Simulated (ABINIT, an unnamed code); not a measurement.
**AlGaP2 (zincblende [001] superlattice) (P-4m2): G0W0 on several meshes in ABINIT**

Aim: the GW shift of AlGaP2 (zincblende [001] superlattice) (P-4m2) against the k mesh.

Main program and level: ABINIT 10.8.3; LDA and many-body steps on it, plane waves.

The structure was built from a prototype and need not be the compound's stable phase.

## 1. Set-up

The structure is tetragonal, space group P-4m2 (No. 115). Conventional cell: a = 3.831 Å, b = 3.831 Å, c = 10.812 Å, α = 90.00°, β = 90.00°, γ = 90.00°. Nearest to Ga lie 4 P at 2.34 Å. Nearest to P lie 4 Ga at 2.34 Å. P has 2 Ga at 2.34 Å and 2 Al at 2.35 Å nearest. Nearest to Al lie 4 P at 2.35 Å. Nearest to P lie 4 Al at 2.35 Å. It derives from GaP. Farther neighbours are not listed.

The structure was relaxed with LDA. The structure type comes from a generator and need not be one that this composition takes. The runs that relaxed it are not among those shown.

## 2. Empty states on the mesh, 4×4×1 mesh, 495 bands

This step: ABINIT 10.8.3; DFT, LDA, plane waves, norm-conserving pseudopotentials.

The sums over transitions need many empty states on a uniform mesh; this step solves for them.

run.abi

```
acell 3*1.0 Angstrom
rprim 
  3.830688026616 0.000000000000 0.000000000000
  0.000000000000 3.830688026616 0.000000000000
  0.000000000000 0.000000000000 10.811721954757
ntypat 3
znucl 31 15 13
natom 8
typat 1 2 1 2 3 2 3 2
xred 
  -0.000000000000 0.000000000000 0.063441387724
  0.500000000000 0.000000000000 0.187500000000
  0.500000000000 0.500000000000 0.311558612276
  -0.000000000000 0.500000000000 0.436103697688
  -0.000000000000 0.000000000000 0.561612115220
  0.500000000000 0.000000000000 0.687500000000
  0.500000000000 0.500000000000 0.813387884780
  -0.000000000000 0.500000000000 0.938896302312
pp_dirpath "pseudos"
pseudos "Ga.upf, P.upf, Al.upf"
ecut 45
ngkpt 4 4 1
nshiftk 1
shiftk 0 0 0
kptopt 1
chksymbreak 0
iscf -2
irdden 1
istwfk *1
nband 495
nbdbuf 44
tolwfr 1e-09
nstep 60
prtvol 0
indata_prefix "in"
outdata_prefix "out"
tmpdata_prefix "tmp"
```

Command:

```
$ OMP_NUM_THREADS=1 mpirun -n 4 abinit run.abi > log
```

Numbers of over 12 decimals in the logs are rounded to 6 here.

The log of the run:

```text
.Version 10.8.3 of ABINIT. v10.8.2 released Aug 2026.

 Symmetries : space group P-4 m 2 (#115); Bravais tP (primitive tetrag.)
[... echo of the input left out ...]
== DATASET  1 ==================================================================
-   mpi_nproc: 4, omp_nthreads: 1 (-1 if OMP is not activated)

--- !DatasetInfo
iteration_state: {dtset: 1, }
dimensions: {natom: 8, nkpt: 6, mband: 495, nsppol: 1, nspinor: 1, nspden: 1, mpw: 15521, }
cutoff_energies: {ecut:  45.0, pawecutdg:  -1.0, }
[...]
3.96689    3.96690    3.97152    3.97990    3.97990    3.98268    3.99794    3.99796
   4.00355    4.01046    4.01058    4.03583    4.03675    4.03751    4.03802    4.04191
   4.04279    4.04530    4.07158    4.07363    4.07566    4.07923    4.09070
 prteigrs : prtvol=0 or 1, do not print more k-points.

== END DATASET(S) ==============================================================
================================================================================

 -outvars: echo values of variables after computation  --------
            nband         495
             nkpt           6
          spgroup         115
 [... the other variables as echoed above ...]

 Calculation completed.
```

Run time: 23 min. Hardware: 4 MPI ranks of Arm Neoverse V1, shared host; peak memory 1.3 GiB; 1.6 h of CPU time.

Numbers from this step:

```
gap                                                           : 1.370 eV
k of the valence top                                          : 0, 0, 0
k of the conduction bottom                                    : 0.5, 0.5, 0
least direct gap                                              : 1.387 eV
k points computed                                             : 6
lowest point of the top converged band, above the valence top : 98.4353 eV
```

On this mesh the gap is 1.370 eV.

The density comes from a self-consistent run that is not shown.

## 3. Screening, 4×4×1 mesh, 204 bands, screening to 141.5 eV

The RPA dielectric matrix is built and inverted for each q.

This step: RPA screening on LDA, plane waves, norm-conserving pseudopotentials.

Changes to run.abi since step 2:

```diff
@@ -26,10 +26,11 @@
 chksymbreak 0
-iscf -2
-irdden 1
 istwfk *1
-nband 495
-nbdbuf 44
-tolwfr 1e-09
-nstep 60
-prtvol 0
+occopt 1
+irdwfk 1
+optdriver 3
+nband 204
+ecuteps 5.2
+inclvkb 2
+awtr 1
+symchi 1
 indata_prefix "in"
```

The log of the run:

```text
.Version 10.8.3 of ABINIT. v10.8.2 released Aug 2026.

 Symmetries : space group P-4 m 2 (#115); Bravais tP (primitive tetrag.)
[... echo of the input left out ...]
== DATASET  1 ==================================================================
-   mpi_nproc: 4, omp_nthreads: 1 (-1 if OMP is not activated)

--- !DatasetInfo
iteration_state: {dtset: 1, }
dimensions: {natom: 8, nkpt: 6, mband: 204, nsppol: 1, nspinor: 1, nspden: 1, mpw: 15521, }
cutoff_energies: {ecut:  45.0, pawecutdg:  -1.0, }
electrons: {nelect:   6.80000000E+01, charge:   0.00000000E+00, occopt:   1.00000000E+00, tsmear:   1.00000000E-02, }

 SCREENING: Calculation of the susceptibility and dielectric matrices

 Based on a program developped by R.W. Godby, V. Olevano, G. Onida, and L. Reining.
 Incorporated in ABINIT by V. Olevano, G.-M. Rignanese, and M. Torrent.
.Using double precision arithmetic ; gwpc =  8

[... cell and pseudopotentials left out ...]
--------------------------------------------------------------------------------

 ==== K-mesh for the wavefunctions ====
 Number of points in the irreducible wedge :     6
[... list of points left out ...]
 Together with  8 symmetry operations and time-reversal symmetry
 yields    16 points in the full Brillouin Zone.

 ==== Q-mesh for the screening function ====
 Number of points in the irreducible wedge :     6
[... list of points left out ...]
 Together with  8 symmetry operations and time-reversal symmetry
 yields    16 points in the full Brillouin Zone.

 setmesh: FFT mesh size selected  =    40x   40x   96
          total number of points  =       153600

 vcoul_init : cutoff-mode = AUXILIARY_FUNCTION
 q-points for optical limit:   1
     1)      0.000010    0.000020    0.000030

- screening: taking advantage of time-reversal symmetry
- Maximum band index for partially occupied states nbvw = 34
- Remaining bands to be divided among processors   nbcw = 170
- Number of bands treated by each node ~42

 Number of electrons calculated from density =   68.0000; Expected =   68.0000
 average of density, n =  0.063513
 r_s =    1.5548
 omega_plasma =   24.3101 [eV]

 calculating chi0 at frequencies [eV] :
  1    0.000000E+00    0.000000E+00
  2    0.000000E+00    2.431014E+01

--------------------------------------------------------------------------------
  q-point number  1        q = ( 0.000000, 0.000000, 0.000000) [r.l.u.]
--------------------------------------------------------------------------------
[... chi0 elements left out ...]
 For q-point:  0.000010 0.000020 0.000030
  dielectric constant =  11.7711
  dielectric constant without local fields =  13.1545

  Average fulfillment of the sum rule on Im[epsilon] for q-point    1 :     47.14  [%]
[... wings left out ...]
  q-point number  2        q = ( 0.250000, 0.000000, 0.000000) [r.l.u.]
--------------------------------------------------------------------------------
[... chi0 elements left out ...]
  Average fulfillment of the sum rule on Im[epsilon] for q-point    2 :     48.42  [%]

 [... 4 further q-points ...]
```

Run time: 7.4 min. Hardware: 4 MPI ranks; peak memory 5.6 GiB.

This step gave:

```yaml
eps_infinity_with_local_fields_on_this_mesh_along_the_program_s_q_direction: 11.77
the_same_without_local_fields: 13.15
plasma_frequency: 24.31 eV
plane_waves_in_the_screening_matrix: 617
```

Local fields lower ε∞ by 11 %. On a Γ-centred mesh this coarse the value itself is usually too large, while a short band sum pulls it down.

## 4. 4×4×1

The self-energy is evaluated for the states that the input lists, and the levels follow from it, in one-shot runs by the linearised quasiparticle equation.

This step: G0W0 on LDA, plane waves, norm-conserving pseudopotentials.

Changes to run.abi since step 3:

```diff
@@ -29,8 +29,17 @@
 irdwfk 1
-optdriver 3
+optdriver 4
 nband 204
+gwcalctyp 0
+ecutsigx 45
+symsigma 1
+nkptgw 2
+kptgw 
+  0.0000000000 0.0000000000 0.0000000000
+  0.5000000000 0.5000000000 0.0000000000
+bdgw 
+  33 36
+  33 36
 ecuteps 5.2
-inclvkb 2
-awtr 1
-symchi 1
+irdscr 1
+ppmodel 1
 indata_prefix "in"
```

The log of the run:

```text
.Version 10.8.3 of ABINIT. v10.8.2 released Aug 2026.

 Symmetries : space group P-4 m 2 (#115); Bravais tP (primitive tetrag.)
[... echo of the input left out ...]
== DATASET  1 ==================================================================
-   mpi_nproc: 4, omp_nthreads: 1 (-1 if OMP is not activated)

--- !DatasetInfo
iteration_state: {dtset: 1, }
dimensions: {natom: 8, nkpt: 6, mband: 204, nsppol: 1, nspinor: 1, nspden: 1, mpw: 15521, }
cutoff_energies: {ecut:  45.0, pawecutdg:  -1.0, }
electrons: {nelect:   6.80000000E+01, charge:   0.00000000E+00, occopt:   1.00000000E+00, tsmear:   1.00000000E-02, }

 SIGMA: Calculation of the GW corrections

 Based on a program developped by R.W. Godby, V. Olevano, G. Onida, and L. Reining.
 Incorporated in ABINIT by V. Olevano, G.-M. Rignanese, and M. Torrent.
.Using double precision arithmetic ; gwpc =  8

[... cell and pseudopotentials left out ...]
--------------------------------------------------------------------------------

 ==== K-mesh for the wavefunctions ====
 Number of points in the irreducible wedge :     6
[... list of points left out ...]
 Together with  8 symmetry operations and time-reversal symmetry
 yields    16 points in the full Brillouin Zone.

 ==== Q-mesh for screening function ====
 Number of points in the irreducible wedge :     6
[... list of points left out ...]
 Together with  8 symmetry operations and time-reversal symmetry
 yields    16 points in the full Brillouin Zone.

 vcoul_init : cutoff-mode = AUXILIARY_FUNCTION
 q-points for optical limit:   1
     1)      0.000010    0.000020    0.000030
 setmesh: FFT mesh size selected  =    48x   48x  128
          total number of points  =       294912

 Number of electrons calculated from density =   68.0000; Expected =   68.0000
 average of density, n =  0.063513
 r_s =    1.5548
 omega_plasma =   24.3101 [eV]

 === KS Band Gaps ===
  >>>> For spin  1
   Minimum direct gap =   1.3873 [eV], located at k-point      :   0.0000  0.0000  0.0000
   Fundamental gap    =   1.3699 [eV], Top of valence bands at :   0.0000  0.0000  0.0000
                                       Bottom of conduction at :   0.5000  0.5000  0.0000
 SIGMA fundamental parameters:
 PLASMON POLE MODEL  1
 number of plane-waves for SigmaX                15521
 number of plane-waves for SigmaC and W            617
 number of plane-waves for wavefunctions         15521
 number of bands                                   204
 number of independent spin polarizations            1
 number of spinorial components                      1
 number of k-points in IBZ                           6
 number of q-points in IBZ                           6
 number of symmetry operations                       8
 number of k-points in BZ                           16
 number of q-points in BZ                           16
 number of frequencies for dSigma/dE                 9
 frequency step for dSigma/dE [eV]                0.25
 number of omega for Sigma on real axis              0
 max omega for Sigma on real axis  [eV]           0.00
 zcut for avoiding poles [eV]                     0.10

 EPSILON^-1 parameters (SCR file):
 dimension of the eps^-1 matrix on file            617
 dimension of the eps^-1 matrix used               617
 number of plane-waves for wavefunctions         15521
 number of bands                                   204
 number of q-points in IBZ                           6
 number of frequencies                               2
 number of real frequencies                          1
 number of imag frequencies                          1

 matrix elements of self-energy operator (all in [eV])

 Perturbative Calculation

--- !SelfEnergy_ee
iteration_state: {dtset: 1, }
kpoint     : [   0.000,    0.000,    0.000, ]
spin       : 1
KS_gap     :    1.387
QP_gap     :    2.143
Delta_QP_KS:    0.756
data: !SigmaeeData |
     Band     E0 <VxcDFT>   SigX SigC(E0)      Z dSigC/dE  Sig(E)    E-E0       E
       33   4.829 -12.652 -14.729   1.514   0.774  -0.291 -13.088  -0.437   4.392
       34   4.829 -12.652 -14.729   1.514   0.774  -0.291 -13.088  -0.437   4.392
       35   6.216  -9.224  -5.205  -3.620   0.800  -0.250  -8.905   0.319   6.535
       36   6.706 -10.703  -6.440  -3.601   0.795  -0.257 -10.177   0.526   7.232

--- !SelfEnergy_ee
iteration_state: {dtset: 1, }
kpoint     : [   0.500,    0.500,    0.000, ]
spin       : 1
KS_gap     :    3.850
QP_gap     :    4.692
Delta_QP_KS:    0.843
data: !SigmaeeData |
     Band     E0 <VxcDFT>   SigX SigC(E0)      Z dSigC/dE  Sig(E)    E-E0       E
       33   2.349 -11.437 -14.336   2.218   0.765  -0.308 -11.958  -0.521   1.828
       34   2.349 -11.437 -14.336   2.218   0.765  -0.308 -11.958  -0.521   1.828
       35   6.199  -9.232  -5.271  -3.559   0.800  -0.250  -8.911   0.322   6.521
       36   6.246  -9.319  -5.351  -3.566   0.800  -0.250  -8.997   0.321   6.568

== END DATASET(S) ==============================================================
================================================================================

 -outvars: echo values of variables after computation  --------
           etotal      0.0000000000E+00
            nband         204
             nkpt           6
          spgroup         115
 [... the other variables as echoed above ...]

 Calculation completed.
```

Wall time 56 s (4 MPI ranks); peak memory 4.2 GiB.

Numbers from this step:

```yaml
g0w0_gap_on_the_points_computed: 2.129 eV
starting_gap_on_the_mesh: 1.370 eV
k_of_the_valence_top: 0, 0, 0
k_of_the_conduction_bottom: 0.5, 0.5, 0
z_at_the_valence_top: 0.774
z_at_the_conduction_bottom: 0.8
least_direct_g0w0_gap_on_the_computed_points: 2.143 eV
```

The gap on the mesh goes from 1.37 eV to 2.13 eV, a correction of +0.76 eV.

## 5. Empty states on the mesh, 2×2×1 mesh, 224 bands

This step: DFT, LDA, plane waves, norm-conserving pseudopotentials.

Changes to run.abi since step 4:

```diff
@@ -21,3 +21,3 @@
 ecut 45
-ngkpt 4 4 1
+ngkpt 2 2 1
 nshiftk 1
@@ -26,20 +26,10 @@
 chksymbreak 0
+iscf -2
+irdden 1
 istwfk *1
-occopt 1
-irdwfk 1
-optdriver 4
-nband 204
-gwcalctyp 0
-ecutsigx 45
-symsigma 1
-nkptgw 2
-kptgw 
-  0.0000000000 0.0000000000 0.0000000000
-  0.5000000000 0.5000000000 0.0000000000
-bdgw 
-  33 36
-  33 36
-ecuteps 5.2
-irdscr 1
-ppmodel 1
+nband 224
+nbdbuf 20
+tolwfr 1e-09
+nstep 60
+prtvol 0
 indata_prefix "in"
```

Command:

```
$ OMP_NUM_THREADS=1 mpirun -n 3 abinit run.abi > log
```

The log of the run:

```text
.Version 10.8.3 of ABINIT. v10.8.2 released Aug 2026.

 Symmetries : space group P-4 m 2 (#115); Bravais tP (primitive tetrag.)
[... echo of the input left out ...]
== DATASET  1 ==================================================================
-   mpi_nproc: 3, omp_nthreads: 1 (-1 if OMP is not activated)

--- !DatasetInfo
iteration_state: {dtset: 1, }
dimensions: {natom: 8, nkpt: 3, mband: 224, nsppol: 1, nspinor: 1, nspden: 1, mpw: 15521, }
cutoff_energies: {ecut:  45.0, pawecutdg:  -1.0, }
[...]
2.08349    2.09494    2.09494    2.10973    2.11543    2.12089    2.12090    2.12289
   2.13192    2.13195    2.13478    2.13872    2.13927    2.14916    2.15687    2.16454
 prteigrs : prtvol=0 or 1, do not print more k-points.

== END DATASET(S) ==============================================================
================================================================================

 -outvars: echo values of variables after computation  --------
            nband         224
             nkpt           3
          spgroup         115
 [... the other variables as echoed above ...]

 Calculation completed.
```

It took 3.5 min on 3 MPI ranks; peak memory 0.47 GiB.

Numbers from this step:

* gap: 1.370 eV
* k of the valence top: 0, 0, 0
* k of the conduction bottom: 0.5, 0.5, 0
* least direct gap: 1.387 eV
* k points computed: 3
* lowest point of the top converged band, above the valence top: 50.2812 eV

On this mesh the gap is 1.370 eV.

## 6. Screening, 2×2×1 mesh, 204 bands, screening to 141.5 eV

This step: RPA screening on LDA, plane waves, norm-conserving pseudopotentials.

Changes to run.abi since step 5:

```diff
@@ -26,10 +26,11 @@
 chksymbreak 0
-iscf -2
-irdden 1
 istwfk *1
-nband 224
-nbdbuf 20
-tolwfr 1e-09
-nstep 60
-prtvol 0
+occopt 1
+irdwfk 1
+optdriver 3
+nband 204
+ecuteps 5.2
+inclvkb 2
+awtr 1
+symchi 1
 indata_prefix "in"
```

Command:

```
$ OMP_NUM_THREADS=1 mpirun -n 4 abinit run.abi > log
```

The log of the run:

```text
.Version 10.8.3 of ABINIT. v10.8.2 released Aug 2026.

 Symmetries : space group P-4 m 2 (#115); Bravais tP (primitive tetrag.)
[... echo of the input left out ...]
== DATASET  1 ==================================================================
-   mpi_nproc: 4, omp_nthreads: 1 (-1 if OMP is not activated)

--- !DatasetInfo
iteration_state: {dtset: 1, }
dimensions: {natom: 8, nkpt: 3, mband: 204, nsppol: 1, nspinor: 1, nspden: 1, mpw: 15521, }
cutoff_energies: {ecut:  45.0, pawecutdg:  -1.0, }
electrons: {nelect:   6.80000000E+01, charge:   0.00000000E+00, occopt:   1.00000000E+00, tsmear:   1.00000000E-02, }

 SCREENING: Calculation of the susceptibility and dielectric matrices

 Based on a program developped by R.W. Godby, V. Olevano, G. Onida, and L. Reining.
 Incorporated in ABINIT by V. Olevano, G.-M. Rignanese, and M. Torrent.
.Using double precision arithmetic ; gwpc =  8

[... cell and pseudopotentials left out ...]
--------------------------------------------------------------------------------

 ==== K-mesh for the wavefunctions ====
 Number of points in the irreducible wedge :     3
[... list of points left out ...]
 Together with  8 symmetry operations and time-reversal symmetry
 yields     4 points in the full Brillouin Zone.

 ==== Q-mesh for the screening function ====
 Number of points in the irreducible wedge :     3
[... list of points left out ...]
 Together with  8 symmetry operations and time-reversal symmetry
 yields     4 points in the full Brillouin Zone.

 setmesh: FFT mesh size selected  =    40x   40x   96
          total number of points  =       153600

 vcoul_init : cutoff-mode = AUXILIARY_FUNCTION
 q-points for optical limit:   1
     1)      0.000010    0.000020    0.000030

- screening: taking advantage of time-reversal symmetry
- Maximum band index for partially occupied states nbvw = 34
- Remaining bands to be divided among processors   nbcw = 170
- Number of bands treated by each node ~42

 Number of electrons calculated from density =   68.0000; Expected =   68.0000
 average of density, n =  0.063513
 r_s =    1.5548
 omega_plasma =   24.3101 [eV]

 calculating chi0 at frequencies [eV] :
  1    0.000000E+00    0.000000E+00
  2    0.000000E+00    2.431014E+01

--------------------------------------------------------------------------------
  q-point number  1        q = ( 0.000000, 0.000000, 0.000000) [r.l.u.]
--------------------------------------------------------------------------------
[... chi0 elements left out ...]
 For q-point:  0.000010 0.000020 0.000030
  dielectric constant =  22.2172
  dielectric constant without local fields =  24.9208

  Average fulfillment of the sum rule on Im[epsilon] for q-point    1 :     47.03  [%]
[... wings left out ...]
  q-point number  2        q = ( 0.500000, 0.000000, 0.000000) [r.l.u.]
--------------------------------------------------------------------------------
[... chi0 elements left out ...]
  Average fulfillment of the sum rule on Im[epsilon] for q-point    2 :     46.34  [%]

 [... 1 further q-points ...]
```

It took 2.2 min on 4 MPI ranks; peak memory 3.2 GiB; 8.8 min of CPU time.

This step gave:

- ε∞ with local fields, on this mesh, along the program's q direction: 22.22
- the same without local fields: 24.92
- plasma frequency: 24.31 eV
- plane waves in the screening matrix: 617

(Continued in part 2 of 2.)

[Paths, hosts, dates, memory and timing lines, banners, echoed tables and standing remarks are left out of the program output.]

[Logs are printed without paths, hosts, clocks, repeated set-up lines and the standing remarks that a program may print on its own settings, such as how far it seeks lower states.]

[Runs of the session that timed out or met a known fault of the program may be left out.]

[Hosts, paths, dates, database ids (printed as entryN), source tags and the programs' standing remarks are cut or masked in the printed files.]

[G0W0 gaps are taken among the corrected bands and points alone; a level outside them can change the order at an edge.]

[Where the unnamed code stands beside ABINIT at settings called matched, ABINIT's density can come from a denser mesh and the files from another edition; pairs whose starting gaps differed by over 0.03 eV were left out, so agreement reads better than it is.]
